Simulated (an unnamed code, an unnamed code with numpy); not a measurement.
# Carriers in BN (4H polytype, cell built by hand), part 2 of 2

Wanted: the gap, valleys, effective masses and constant-relaxation-time transport of BN (4H polytype, cell built by hand).

unnamed code; DFT r2SCAN, scalar-relativistic, plane waves, PAW; PAW set soft_1.

So far, gap on the ground-state mesh (eV): step 2 (a first look on a coarse mesh) 6.22; step 3 (relaxing cell and atoms, k-mesh 9×9×4, smearing width 0.02 eV) 6.19. The relaxed cell has a = 2.547, c = 8.373 Å (conventional setting).

## (5) Bands over the whole zone

Transport needs the bands over the whole zone. They are solved at fixed density on 24×24×6 points, with empty bands.

Input file input.yaml:

```yaml
crystal:
  lattice:
    - [2.5472981616, 0.0, 0.0]
    - [-1.2736490808, 2.206024919, 0.0]
    - [0.0, 0.0, 8.3731968416]
  atoms:
    - { symbol: B, position: [0.6666666667, 0.3333333333, -0.0003147723] }
    - { symbol: B, position: [0.0, 0.0, 0.2503872675] }
    - { symbol: B, position: [0.3333333333, 0.6666666667, 0.4996852277] }
    - { symbol: B, position: [0.0, 0.0, 0.7503872675] }
    - { symbol: "N", position: [0.6666666667, 0.3333333333, 0.1879353776] }
    - { symbol: "N", position: [0.0, 0.0, 0.4369921274] }
    - { symbol: "N", position: [0.3333333333, 0.6666666667, 0.6879353776] }
    - { symbol: "N", position: [0.0, 0.0, 0.9369921274] }
kpoints:
  mp_grid: { grid: [9, 9, 4] }
  band_path:
    path:
      - [[0.0, 0.0, 0.0], [0.5, 0.0, 0.0], [0.33333333, 0.33333333, 0.0], [0.0, 0.0, 0.0], [0.0, 0.0, 0.5], [0.5, 0.0, 0.5], [0.33333333, 0.33333333, 0.5], [0.0, 0.0, 0.5]]
      - [[0.5, 0.0, 0.5], [0.5, 0.0, 0.0]]
      - [[0.33333333, 0.33333333, 0.5], [0.33333333, 0.33333333, 0.0]]
    npoints: 8
hamiltonian:
  xc: r2scan
  pseudopotentials: { kind: paw, paw: { folder: soft_1 } }
scf:
  occupations: { method: gaussian, width: 0.01 }
  n_extra_bands: 14
output:
  eigenvalues: true
  boltztrap: { nscf_kmesh: [24, 24, 6] }
basis:
  ecutwfc: 600.0
checkpoint:
  read: start.run
  write: ck
  compress: false
  write_wavefunctions: false
  write_every: 100000
```

Started as:

```
dft run input.yaml --threads 4 --pin off --max-ram 10240MiB --backend cpu --events-out ev --progress --plain --runs-dir out
```

Numbers of over 12 decimals in the logs are rounded to 6 here.

What it wrote:

```text
[...]
Crystal: 8 atoms, lattice volume = 47.052 Å³
Basis set: ecut = 600 eV, 1569 PW (Γ), exchange–correlation on 96×96×288 points (64 copies of the dense FFT grid, shifted against one another)
Bands: 30, of which v1, the nominal top of the filled ones, is band 16 counted from 1 (15 counted from 0)
Symmetry: 12 space group operations
[...]
k-points: 36 of 324 (time reversal used)
[...]
SCF iter   1: F=—  HF=-2175.979803 eV  |F-HF|=—  |Δ(HF+E_count)|=         —  Δρ=2.25e-7  dr2=1.72e-11  dr2_τ=3.05e-12  ethr=1.93e-8  ⟨swp⟩=3.3  Hψ=8382  notcnv=0
eigensolver tolerance schedule: the retry pair's looser diagonalisation over-reported the residual by 358801.26 of it (diagonalisation noise at an unbounded share of the residual, at the tolerance the schedule requests for it); recorded, not acted on — ethr = c·dr2/N_el stays at c = 1.0e-1
[...]
SCF iter   2: F=-2175.979803 eV  HF=-2175.979803 eV  |F-HF|=2.27e-12  |Δ(HF+E_count)|=   6.45e-9  Δρ=1.38e-7  dr2=6.20e-12  dr2_τ=2.79e-12  ethr=1.00e-12  ⟨swp⟩=3.8  Hψ=2644  notcnv=0
SCF 1 converged in 2 iterations: F = -2175.979803 eV  dr2 = 6.20e-12
[...]
NSCF: frozen V_eff on 75 k-points
[...]
SCF converged after 2 iterations
Free energy (F): -2175.979803 eV
[...]
Internal energy: -2175.979803 eV  (E = F + TS)
E sigma→0 (E₀):  -2175.979803 eV
Fermi energy:    14.236462 eV
[...]
--- Band table (eV; the first three rows and the last of 36) ---
  k-point 0: bands = [... 12 lower, 10.0003, 11.0092, 11.1409, 11.1409, 20.4872, 20.4872, 20.6368, 21.1756, ... 10 higher]
  k-point 1: bands = [... 12 lower, 10.3639, 10.4564, 11.0353, 11.0353, 20.6240, 20.6240, 20.8334, 21.1673, ... 10 higher]
  k-point 2: bands = [... 12 lower, 10.7510, 10.7510, 10.7510, 10.7510, 20.9800, 20.9800, 20.9800, 20.9800, ... 10 higher]
  k-point 35: bands = [... 12 lower, 6.9888, 6.9888, 7.1950, 7.1950, 18.5651, 18.5651, 23.1374, 23.1374, ... 10 higher]
```

Elapsed: 51 s, on 4 threads of Intel Xeon at 2.50GHz (Skylake/Cascade Lake), shared host; peak memory 0.64 GiB.

Electronic bands along the path, in eV, zero at the Fermi level of the run; v1 is the highest filled band, c1 the lowest empty one:

| point | v4 | v3 | v2 | v1 | c1 | c2 | c3 | c4 |
| --- | --- | --- | --- | --- | --- | --- | --- | --- |
| Γ | -4.24 | -3.23 | -3.10 | -3.10 | 6.25 | 6.25 | 6.40 | 6.94 |
| halfway | -5.85 | -5.79 | -4.49 | -4.22 | 4.66 | 5.30 | 6.04 | 7.76 |
| M | -6.93 | -6.75 | -5.80 | -5.21 | 2.97 | 3.36 | 5.61 | 6.97 |
| halfway | -7.82 | -6.83 | -6.34 | -6.27 | 4.20 | 5.29 | 6.08 | 7.81 |
| K | -8.71 | -7.46 | -7.46 | -6.17 | 5.16 | 5.16 | 7.20 | 7.38 |
| halfway | -6.86 | -6.17 | -5.45 | -4.72 | 5.54 | 6.31 | 6.90 | 7.30 |
| Γ | -4.24 | -3.23 | -3.10 | -3.10 | 6.25 | 6.25 | 6.40 | 6.94 |
| halfway | -3.87 | -3.78 | -3.20 | -3.20 | 6.39 | 6.39 | 6.60 | 6.93 |
| A | -3.48 | -3.48 | -3.48 | -3.48 | 6.74 | 6.74 | 6.74 | 6.74 |
| halfway | -5.21 | -5.21 | -4.75 | -4.75 | 4.73 | 4.73 | 6.92 | 6.92 |
| L | -6.70 | -6.70 | -5.80 | -5.80 | 3.50 | 3.50 | 5.95 | 5.95 |
| halfway | -7.83 | -7.83 | -6.34 | -6.34 | 4.58 | 4.58 | 7.44 | 7.44 |
| H | -7.25 | -7.25 | -7.04 | -7.04 | 4.33 | 4.33 | 8.90 | 8.90 |
| halfway | -6.33 | -6.33 | -4.97 | -4.97 | 5.99 | 5.99 | 6.72 | 6.72 |
| A | -3.48 | -3.48 | -3.48 | -3.48 | 6.74 | 6.74 | 6.74 | 6.74 |
| jump to L | -6.70 | -6.70 | -5.80 | -5.80 | 3.50 | 3.50 | 5.95 | 5.95 |
| halfway | -6.90 | -6.37 | -6.09 | -5.37 | 3.21 | 3.44 | 5.59 | 6.81 |
| M | -6.93 | -6.75 | -5.80 | -5.21 | 2.97 | 3.36 | 5.61 | 6.97 |
| jump to H | -7.25 | -7.25 | -7.04 | -7.04 | 4.33 | 4.33 | 8.90 | 8.90 |
| halfway | -8.17 | -7.23 | -7.23 | -6.48 | 4.67 | 4.67 | 7.66 | 8.24 |
| K | -8.71 | -7.46 | -7.46 | -6.17 | 5.16 | 5.16 | 7.20 | 7.38 |

The path shows an indirect gap of 6.07 eV (valence top at Γ, conduction bottom at M). The least direct gap is 8.18 eV.

## (6) Effective masses

Central differences along 13 directions give the curvature at each extremum. Two step lengths are used, which the caption names.

input.yaml, the sections that differ from step 5:

```yaml
kpoints:
  mp_grid: { grid: [9, 9, 4] }
output:
  eigenvalues: true
  eigenstates:
    kpoints:
      - [0.0, -0.5, 0.0]
      - [0.003243321, -0.50162166, 0.0]
      - [0.0, -0.497191202, 0.0]
      - [0.0, -0.5, 0.010661085]
      - [0.002293374, -0.499160567, 0.0]
      - [0.002293374, -0.503132807, 0.0]
      - [0.002293374, -0.501146687, 0.007538526]
      - [0.002293374, -0.501146687, -0.007538526]
      [... 98 more points cut here ...]
# crystal, hamiltonian, scf, basis, checkpoint: as in step 5
```

What it wrote:

```text
[...]
Crystal: 8 atoms, lattice volume = 47.052 Å³
Basis set: ecut = 600 eV, 1569 PW (Γ), exchange–correlation on 96×96×288 points (64 copies of the dense FFT grid, shifted against one another)
Bands: 30, of which v1, the nominal top of the filled ones, is band 16 counted from 1 (15 counted from 0)
Symmetry: 12 space group operations
[...]
k-points: 36 of 324 (time reversal used)
[...]
SCF iter   2: F=-2175.979803 eV  HF=-2175.979803 eV  |F-HF|=2.27e-12  |Δ(HF+E_count)|=   6.45e-9  Δρ=1.38e-7  dr2=6.20e-12  dr2_τ=2.79e-12  ethr=1.00e-12  ⟨swp⟩=3.8  Hψ=2644  notcnv=0
SCF 1 converged in 2 iterations: F = -2175.979803 eV  dr2 = 6.20e-12
[...]
SCF converged after 2 iterations
Free energy (F): -2175.979803 eV
[...]
Internal energy: -2175.979803 eV  (E = F + TS)
E sigma→0 (E₀):  -2175.979803 eV
Fermi energy:    14.236462 eV
[...]
--- Band table (eV; the first three rows and the last of 36) ---
  k-point 0: bands = [... 12 lower, 10.0003, 11.0092, 11.1409, 11.1409, 20.4872, 20.4872, 20.6368, 21.1756, ... 10 higher]
  k-point 1: bands = [... 12 lower, 10.3639, 10.4564, 11.0353, 11.0353, 20.6240, 20.6240, 20.8334, 21.1673, ... 10 higher]
  k-point 2: bands = [... 12 lower, 10.7510, 10.7510, 10.7510, 10.7510, 20.9800, 20.9800, 20.9800, 20.9800, ... 10 higher]
  k-point 35: bands = [... 12 lower, 6.9888, 6.9888, 7.1950, 7.1950, 18.5651, 18.5651, 23.1374, 23.1374, ... 10 higher]
```

The job ended after 30 s (4 threads; peak memory 0.52 GiB).

Numbers from this step:

```
gap                             : 6.070 eV
least direct gap at the extrema : 8.182 eV
```

Principal masses from central differences at 0.008 and 0.03 1/Å; none where several bands meet, where no mass tensor could be fitted or where the gap at the point is too small for a parabola. Band extrema:

| band | point | k1 | k2 | k3 | valleys in the zone | degeneracy | E - E_VBM (eV) | direct gap there (eV) | m1 (m_e) | m2 (m_e) | m3 (m_e) | DOS mass of one valley (m_e) | conductivity mass (m_e) | non-parabolicity (1/eV) |
| --- | --- | --- | --- | --- | --- | --- | --- | --- | --- | --- | --- | --- | --- | --- |
| conduction | M | 0 | -0.5 | 0 | 3 | 1 | 6.07 | 8.182 | 0.351 | 0.484 | 0.77 | 0.507 | 0.483 | - |
| valence | Γ | 0 | 0 | 0 | 1 | 2 | 0 | 9.346 | - | - | - | - | - | - |

Cartesian directions of the cell. Directional masses, by row:

| band | point | branch from the edge | offset from the edge (eV) | m along 100 (m_e) | m along 010 (m_e) | m along 001 (m_e) | m along 110 (m_e) | m along 101 (m_e) | m along 011 (m_e) | m along 111 (m_e) |
| --- | --- | --- | --- | --- | --- | --- | --- | --- | --- | --- |
| conduction | M | 1 | 0 | 0.351 | 0.77 | 0.484 | 0.482 | 0.407 | 0.594 | 0.483 |
| valence | Γ | 1 | 0 | 1.45 | 1.46 | 1.24 | 1.46 | 1.34 | 1.34 | 1.38 |
| valence | Γ | 2 | 0 | 0.338 | 0.337 | 1.24 | 0.338 | 0.531 | 0.531 | 0.446 |

The band alignment (eV, zero at the valence-band maximum):

|  | energy (eV) |
| --- | --- |
| conduction M | 6.07 |
| valence Γ | 0.00 |
| valence Γ | 0.00 |

The refined gap is 6.070 eV, 121 meV under the value on the ground-state mesh, which misses an extremum.

## (7) Transport from the interpolated bands

Boltzmann transport with one relaxation time: doping only moves the chemical potential, and τ drops out of the Seebeck and Hall coefficients.

This step: DFT r2SCAN, scalar-relativistic, plane waves, PAW; PAW set soft_1 (unnamed code with numpy post-processing).

Numbers from this step:

```
hole density-of-states mass at 300 K     : 1.47 m_e, all valleys
electron density-of-states mass at 300 K : 1.07 m_e, all valleys; rough where light
gap used                                 : 6.070 eV
```

Rigid bands, constant relaxation time; rows that the mesh does not resolve are left out; y agrees with x. Transport, by row, the first 40 of 48 rows:

| T (K) | doping (cm^-3, + holes) | mu - E_VBM (eV) | S x (uV/K) | S z (uV/K) | sigma/tau x (1/(Ω m s)) | sigma/tau z (1/(Ω m s)) | kappa_e/tau x (W/(m K s)) | kappa_e/tau z (W/(m K s)) | S² sigma/tau x (W/(m K² s)) | S² sigma/tau z (W/(m K² s)) | R_H, B along z (cm³/C) | Lorenz number (1e-8 V²/K²) | conductivity mass (m_e) | minority/majority carriers | mean S with tau ~ 1/DOS (uV/K) |
| --- | --- | --- | --- | --- | --- | --- | --- | --- | --- | --- | --- | --- | --- | --- | --- |
| 300 | -1.00e21 | 6.375 | -39 | -31.3 | 5.19e19 | 3.79e19 | 3.82e14 | 2.71e14 | 7.90e10 | 3.72e10 | -0.0051 | 2.43 | 0.597 | 3.70e-109 | -13.8 |
| 300 | -3.00e20 | 6.213 | -73.8 | -66.1 | 1.65e19 | 1.41e19 | 1.12e14 | 9.41e13 | 8.99e10 | 6.17e10 | -0.0176 | 2.26 | 0.538 | 6.30e-106 | -42.2 |
| 300 | -1.00e20 | 6.134 | -131.8 | -124 | 5.64e18 | 5.22e18 | 3.54e13 | 3.13e13 | 9.79e10 | 8.02e10 | -0.053 | 2.06 | 0.512 | 4.10e-104 | -91.2 |
| 300 | -3.00e19 | 6.082 | -218.1 | -210.6 | 1.71e18 | 1.64e18 | 1.01e13 | 9.10e12 | 8.12e10 | 7.25e10 | -0.177 | 1.93 | 0.502 | 1.00e-102 | -171.5 |
| 300 | -1.00e19 | 6.047 | -307 | -299.6 | 5.71e17 | 5.52e17 | 3.28e12 | 2.99e12 | 5.38e10 | 4.96e10 | -0.53 | 1.88 | 0.499 | 1.20e-101 | -257.9 |
| 300 | -3.00e18 | 6.013 | -408.7 | -401.3 | 1.71e17 | 1.66e17 | 9.74e11 | 8.89e11 | 2.86e10 | 2.68e10 | -1.77 | 1.86 | 0.498 | 1.40e-100 | -358.4 |
| 300 | -1.00e18 | 5.984 | -502.7 | -495.4 | 5.71e16 | 5.56e16 | 3.24e11 | 2.96e11 | 1.44e10 | 1.36e10 | -5.3 | 1.85 | 0.498 | 1.30e-99 | -452.1 |
| 300 | -1.00e17 | 5.925 | -700.9 | -693.5 | 5.72e15 | 5.56e15 | 3.23e10 | 2.96e10 | 2.81e9 | 2.68e9 | -53 | 1.85 | 0.498 | 1.30e-97 | -650.1 |
| 300 | 1.00e17 | 0.1579 | 747.5 | 741.5 | 3.21e15 | 2.22e15 | 1.84e10 | 1.59e10 | 1.79e9 | 1.22e9 | 102 | 2.04 | 0.979 | 1.30e-97 | 688.9 |
| 300 | 1.00e18 | 0.0982 | 549.3 | 543.4 | 3.21e16 | 2.21e16 | 1.85e11 | 1.59e11 | 9.69e9 | 6.54e9 | 10.2 | 2.04 | 0.979 | 1.30e-99 | 490.7 |
| 300 | 3.00e18 | 0.0694 | 454.9 | 449.6 | 9.64e16 | 6.62e16 | 5.55e11 | 4.77e11 | 1.99e10 | 1.34e10 | 3.38 | 2.04 | 0.979 | 1.40e-100 | 396.7 |
| 300 | 1.00e19 | 0.0369 | 352.4 | 348.6 | 3.21e17 | 2.19e17 | 1.86e12 | 1.60e12 | 3.99e10 | 2.66e10 | 1.01 | 2.06 | 0.981 | 1.20e-101 | 295.1 |
| 300 | 3.00e19 | 0.0046 | 261.3 | 261.9 | 9.64e17 | 6.44e17 | 5.66e12 | 4.85e12 | 6.59e10 | 4.41e10 | 0.327 | 2.1 | 0.986 | 1.20e-102 | 206.7 |
| 300 | 1.00e20 | -0.0391 | 169.1 | 183 | 3.20e18 | 2.08e18 | 1.96e13 | 1.65e13 | 9.14e10 | 6.96e10 | 0.0917 | 2.19 | 0.997 | 6.50e-104 | 123.5 |
| 300 | 3.00e20 | -0.099 | 101 | 131.3 | 9.37e18 | 6.82e18 | 6.19e13 | 5.09e13 | 9.55e10 | 1.18e11 | 0.0271 | 2.28 | 0.993 | 2.10e-105 | 72.6 |
| 300 | 1.00e21 | -0.2182 | 52.2 | 63.4 | 3.04e19 | 3.19e19 | 2.13e14 | 2.15e14 | 8.29e10 | 1.28e11 | 0.00729 | 2.31 | 0.912 | 6.40e-108 | 38.9 |
| 600 | -1.00e21 | 6.362 | -84.4 | -61.6 | 5.19e19 | 3.64e19 | 8.00e14 | 4.69e14 | 3.70e11 | 1.38e11 | -0.00506 | 2.46 | 0.603 | 5.00e-55 | -27.5 |
| 600 | -3.00e20 | 6.196 | -136.7 | -121.5 | 1.62e19 | 1.33e19 | 2.17e14 | 1.57e14 | 3.03e11 | 1.97e11 | -0.0174 | 2.15 | 0.554 | 4.10e-53 | -85.1 |
| 600 | -1.00e20 | 6.101 | -212.4 | -198.3 | 5.52e18 | 4.79e18 | 6.85e13 | 5.24e13 | 2.49e11 | 1.88e11 | -0.0526 | 1.99 | 0.534 | 7.70e-52 | -157.3 |
| 600 | -3.00e19 | 6.025 | -308.6 | -294.9 | 1.67e18 | 1.48e18 | 2.00e13 | 1.56e13 | 1.59e11 | 1.29e11 | -0.176 | 1.92 | 0.527 | 1.10e-50 | -251.5 |
| 600 | -1.00e19 | 5.964 | -401 | -387.5 | 5.57e17 | 4.98e17 | 6.61e12 | 5.17e12 | 8.95e10 | 7.48e10 | -0.528 | 1.9 | 0.524 | 1.10e-49 | -343.2 |
| 600 | -3.00e18 | 5.9 | -504 | -490.4 | 1.67e17 | 1.50e17 | 1.98e12 | 1.55e12 | 4.25e10 | 3.61e10 | -1.76 | 1.89 | 0.524 | 1.30e-48 | -445.9 |
| 600 | -1.00e18 | 5.843 | -598.4 | -584.9 | 5.57e16 | 5.00e16 | 6.58e11 | 5.16e11 | 2.00e10 | 1.71e10 | -5.28 | 1.89 | 0.523 | 1.10e-47 | -540.3 |
| 600 | -1.00e17 | 5.723 | -796.7 | -783.2 | 5.57e15 | 5.01e15 | 6.58e10 | 5.16e10 | 3.54e9 | 3.07e9 | -52.8 | 1.89 | 0.523 | 1.20e-45 | -738.5 |
| 600 | 1.00e17 | 0.3733 | 844.4 | 872.5 | 3.14e15 | 2.42e15 | 3.63e10 | 3.33e10 | 2.24e9 | 1.84e9 | 86.3 | 2.03 | 0.972 | 1.20e-45 | 792.5 |
| 600 | 1.00e18 | 0.2541 | 646.1 | 674.2 | 3.14e16 | 2.42e16 | 3.63e11 | 3.33e11 | 1.31e10 | 1.10e10 | 8.62 | 2.03 | 0.972 | 1.10e-47 | 594.2 |
| 600 | 3.00e18 | 0.1971 | 551.5 | 579.7 | 9.41e16 | 7.27e16 | 1.09e12 | 9.98e11 | 2.86e10 | 2.44e10 | 2.87 | 2.03 | 0.972 | 1.30e-48 | 499.8 |
| 600 | 1.00e19 | 0.134 | 448.2 | 476.7 | 3.14e17 | 2.43e17 | 3.64e12 | 3.32e12 | 6.30e10 | 5.52e10 | 0.859 | 2.03 | 0.972 | 1.10e-49 | 397 |
| 600 | 3.00e19 | 0.0747 | 354.9 | 384 | 9.40e17 | 7.32e17 | 1.10e13 | 9.95e12 | 1.18e11 | 1.08e11 | 0.284 | 2.03 | 0.971 | 1.20e-50 | 305 |
| 600 | 1.00e20 | 0.004 | 255.6 | 286.1 | 3.12e18 | 2.49e18 | 3.70e13 | 3.30e13 | 2.04e11 | 2.04e11 | 0.0829 | 2.04 | 0.969 | 9.10e-52 | 209.9 |
| 600 | 3.00e20 | -0.0755 | 172.5 | 201.4 | 9.25e18 | 8.02e18 | 1.14e14 | 9.97e13 | 2.75e11 | 3.25e11 | 0.0261 | 2.05 | 0.956 | 6.50e-53 | 135.4 |
| 600 | 1.00e21 | -0.2082 | 98 | 108.5 | 3.03e19 | 3.17e19 | 3.97e14 | 3.73e14 | 2.91e11 | 3.74e11 | 0.00721 | 2.11 | 0.916 | 1.50e-54 | 70.1 |
| 900 | -1.00e21 | 6.339 | -128.7 | -88 | 5.21e19 | 3.36e19 | 1.21e15 | 5.62e14 | 8.62e11 | 2.60e11 | -0.00499 | 2.4 | 0.614 | 8.40e-37 | -49.1 |
| 900 | -3.00e20 | 6.164 | -192.4 | -163.4 | 1.60e19 | 1.22e19 | 3.45e14 | 1.93e14 | 5.93e11 | 3.26e11 | -0.0172 | 2.22 | 0.573 | 2.70e-35 | -120.6 |
| 900 | -1.00e20 | 6.05 | -273.4 | -247.4 | 5.41e18 | 4.34e18 | 1.11e14 | 6.56e13 | 4.04e11 | 2.66e11 | -0.0519 | 2.11 | 0.558 | 3.50e-34 | -202.4 |
| 900 | -3.00e19 | 5.946 | -372.1 | -347.1 | 1.63e18 | 1.33e18 | 3.28e13 | 1.98e13 | 2.26e11 | 1.61e11 | -0.174 | 2.06 | 0.552 | 4.50e-33 | -301 |
| 900 | -1.00e19 | 5.857 | -465.3 | -440.6 | 5.44e17 | 4.48e17 | 1.09e13 | 6.59e12 | 1.18e11 | 8.69e10 | -0.521 | 2.05 | 0.55 | 4.20e-32 | -394.1 |
| 900 | -3.00e18 | 5.763 | -568.5 | -543.9 | 1.63e17 | 1.35e17 | 3.26e12 | 1.98e12 | 5.28e10 | 3.98e10 | -1.74 | 2.04 | 0.55 | 4.70e-31 | -497.3 |
| 900 | -1.00e18 | 5.677 | -663 | -638.4 | 5.45e16 | 4.49e16 | 1.08e12 | 6.59e11 | 2.39e10 | 1.83e10 | -5.21 | 2.04 | 0.549 | 4.30e-30 | -591.8 |
| 900 | -1.00e17 | 5.499 | -861.4 | -836.8 | 5.45e15 | 4.49e15 | 1.08e11 | 6.59e10 | 4.04e9 | 3.15e9 | -52.1 | 2.04 | 0.549 | 4.30e-28 | -790.2 |

Mean of the diagonal. Table of Seebeck coefficient by p-type doping:

| p-type doping (cm^-3) | 300 K (μV/K) | 600 K (μV/K) | 900 K (μV/K) |
| --- | --- | --- | --- |
| 1.0e17 | 746 | 854 | 910 |
| 1.0e18 | 547 | 655 | 711 |
| 3.0e18 | 453 | 561 | 617 |
| 1.0e19 | 351 | 458 | 513 |
| 3.0e19 | 262 | 365 | 419 |
| 1.0e20 | 174 | 266 | 317 |
| 3.0e20 | 111 | 182 | 228 |
| 1.0e21 | 56 | 102 | 137 |

Table of density of states by energy, zero at the valence-band maximum; read off at these points:

| energy (eV) | density of states (states/eV/cell) |
| --- | --- |
| -1.5 | 1.50 |
| -1.0 | 1.02 |
| -0.5 | 0.644 |
| 0.0 | 0.0365 |
| 0.5 | 0 |
| 1.0 | 0 |
| 1.5 | 0 |
| 2.0 | 0 |
| 2.5 | 0 |
| 3.0 | 0 |
| 3.5 | 0 |
| 4.0 | 0 |
| 4.5 | 0 |
| 5.0 | 0 |
| 5.5 | 0 |
| 6.0 | 0 |
| 6.5 | 0.458 |
| 7.0 | 0.932 |
| 7.5 | 1.35 |

Settings: bands on 24×24×6 points, 1567 star functions (5 a point), sums on 140×140×40; no shift of the gap.

The thermal density-of-states mass of electrons, 1.1 mₑ, agrees with 1.1 mₑ from the curvature and the valley count.

## (8) Outcome

* gap: 6.070 eV, indirect
* valence-band maximum: Γ
* conduction-band minimum: M
* electron masses (mₑ): 0.351, 0.484, 0.77
* electron valleys: 3
* hole masses along [100], from the top branch down (mₑ): 1.45, 0.338
* hole masses along [001], from the top branch down (mₑ): 1.24, 1.24
* Seebeck coefficient at 300 K, n-type 1e19 cm⁻³ (x, y, z): -307, -307, -300 µV/K
* Seebeck coefficient at 300 K, p-type 1e19 cm⁻³ (x, y, z): 352, 352, 349 µV/K

**Reading.** BN (4H polytype, cell built by hand) has an indirect gap of 6.07 eV at this level, from Γ to M, with conductivity masses of 0.48 mₑ (from the curvature) for electrons and 0.98 mₑ (thermal average) for holes. The conduction valley is anisotropic: its heaviest mass is 2.2 times its lightest. The valence top is 2-fold degenerate, so holes have several branches whose masses depend on direction. At 1e20 cm⁻³ and 300 K the power factor over τ is about equal for electrons and holes. Between 1e17 and 1e18 cm⁻³ the Seebeck coefficient of holes falls by 198 µV/K, the (k/e) ln 10 = 198 µV/K a decade of a non-degenerate gas. Semilocal functionals usually give gaps that are too small, and light masses that are too light along with them. The PAW files were made for PBE, whichever functional acts on the valence electrons. The cell was built by hand with ideal stacking and relaxed free-standing, without a substrate.

[Launcher and loader lines and one remark on files are left out of these logs.]

[Logs are printed without paths, hosts, clocks, repeated set-up lines and the standing remarks that a program may print on its own settings, such as how far it seeks lower states.]

[Hosts, paths, dates, database ids (printed as entryN), source tags and the programs' standing remarks are cut or masked in the printed files.]
